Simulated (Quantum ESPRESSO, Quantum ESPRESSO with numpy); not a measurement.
## GaN: Seebeck coefficient, 900 K against p-type doping, fitted and tested on a withheld row

System: GaN, 1 Ga and 1 N in the cell, space group F-43m. Cell as run: a = 3.179, b = 3.179, c = 3.179 Å, angles 60.0, 60.0, 60.0°, 2 atoms. From the study “GaN: band edges, effective masses and transport”.

Method: DFT PBEsol, scalar-relativistic, plane waves, GBRV ultrasoft pseudopotentials (Quantum ESPRESSO 7.5). Settings shared by all rows: cutoff 45 Ry. The valence top is 3-fold degenerate, so holes have several branches whose masses depend on direction. Spin–orbit coupling, left out here, would split a branch off, which lowers the hole density of states and the p-type Seebeck coefficient. Semilocal functionals usually give gaps that are too small, and light masses that are too light along with them. Spin–orbit coupling is left out, which can shift and split bands of the heavier elements.

Mean of the diagonal.

Computed values, one withheld:

| p-type doping (cm⁻³) | Seebeck coefficient, 900 K (μV/K) |
| --- | --- |
| 1.000e17 | 969.7 |
| 1.000e18 | 772.6 |
| 3.000e18 | 678.0 |
| 1.000e19 | 574.3 |
| 3.000e19 | ? |
| 1.000e20 | 376.7 |
| 3.000e20 | 283.9 |
| 1.000e21 | 187.1 |

What Seebeck coefficient, 900 K should the row at p-type doping = 3.000e19 cm⁻³ hold? Fit a suitable law to the other rows.

**Law.** For a non-degenerate semiconductor the Seebeck coefficient moves by (k/e) ln 10 = 198 μV/K for each decade of carriers, a straight line in log10 n. Only rows with |S| over 200 μV/K (a picked bound, near the onset of degeneracy) and past any maximum of |S| are used. In symbols, S = c0 + c1 log10 n, with Seebeck coefficient, 900 K in μV/K.

**Fit.** Least squares on 6 rows: the means are 18.8257 for log10 n and 609.2 for the value; the sums about the means are Sxx = 8.27271 and Sxy = -1633.35. So c1 = Sxy/Sxx = -197.438 and c0 = 609.2 − c1 × 18.8257 = 4326.11.

| p-type doping (cm⁻³) | log10 n | computed | fit | computed − fit |
| --- | --- | --- | --- | --- |
| 1.000e17 | 17 | 969.7 | 969.66 | 0.04 |
| 1.000e18 | 18 | 772.6 | 772.23 | 0.37 |
| 3.000e18 | 18.477 | 678.0 | 678.05 | -0.05 |
| 1.000e19 | 19 | 574.3 | 574.79 | -0.49 |
| 1.000e20 | 20 | 376.7 | 377.35 | -0.65 |
| 3.000e20 | 20.477 | 283.9 | 283.17 | 0.73 |

The slope is -197 μV/K a decade, 100 % of the non-degenerate 198.

**Prediction.** At p-type doping = 3.000e19 cm⁻³, log10 n = 19.477, so the law predicts 480.61 μV/K. The computed value is 479.8 μV/K, 0.81 below the prediction (0.2 % of it). The row lies between fitted rows, so this is an interpolation. The miss is 1.7 times the rms residual of the fit, 0.47.

Wall times in the study that this comes from, which may hold more runs than are used here (Quantum ESPRESSO's pw.x, PBEsol, GaN, 2 atoms, cutoff 45 Ry), all on 8 MPI ranks of Arm Neoverse N1, shared host:

| run | k-mesh | dense mesh | runs | wall time |
| --- | --- | --- | --- | --- |
| SCF | 8×8×8 | – | 1 | 2.8 s |
| cell relaxation | 10×10×10 | – | 1 | 10 s |
| SCF | 10×10×10 | – | 1 | 4.1 s |
| states at fixed density | 18×18×18 | 18×18×18 | 1 | 7.2 s |
| bands at fixed density | – | – | 2 | 2.9 to 3.8 s each |

Each time is that of one step. Some steps read the files of earlier runs, which need not all be listed here.

[Hosts, paths, dates, database ids (printed as entryN), source tags and the programs' standing remarks are cut or masked in the printed files.]
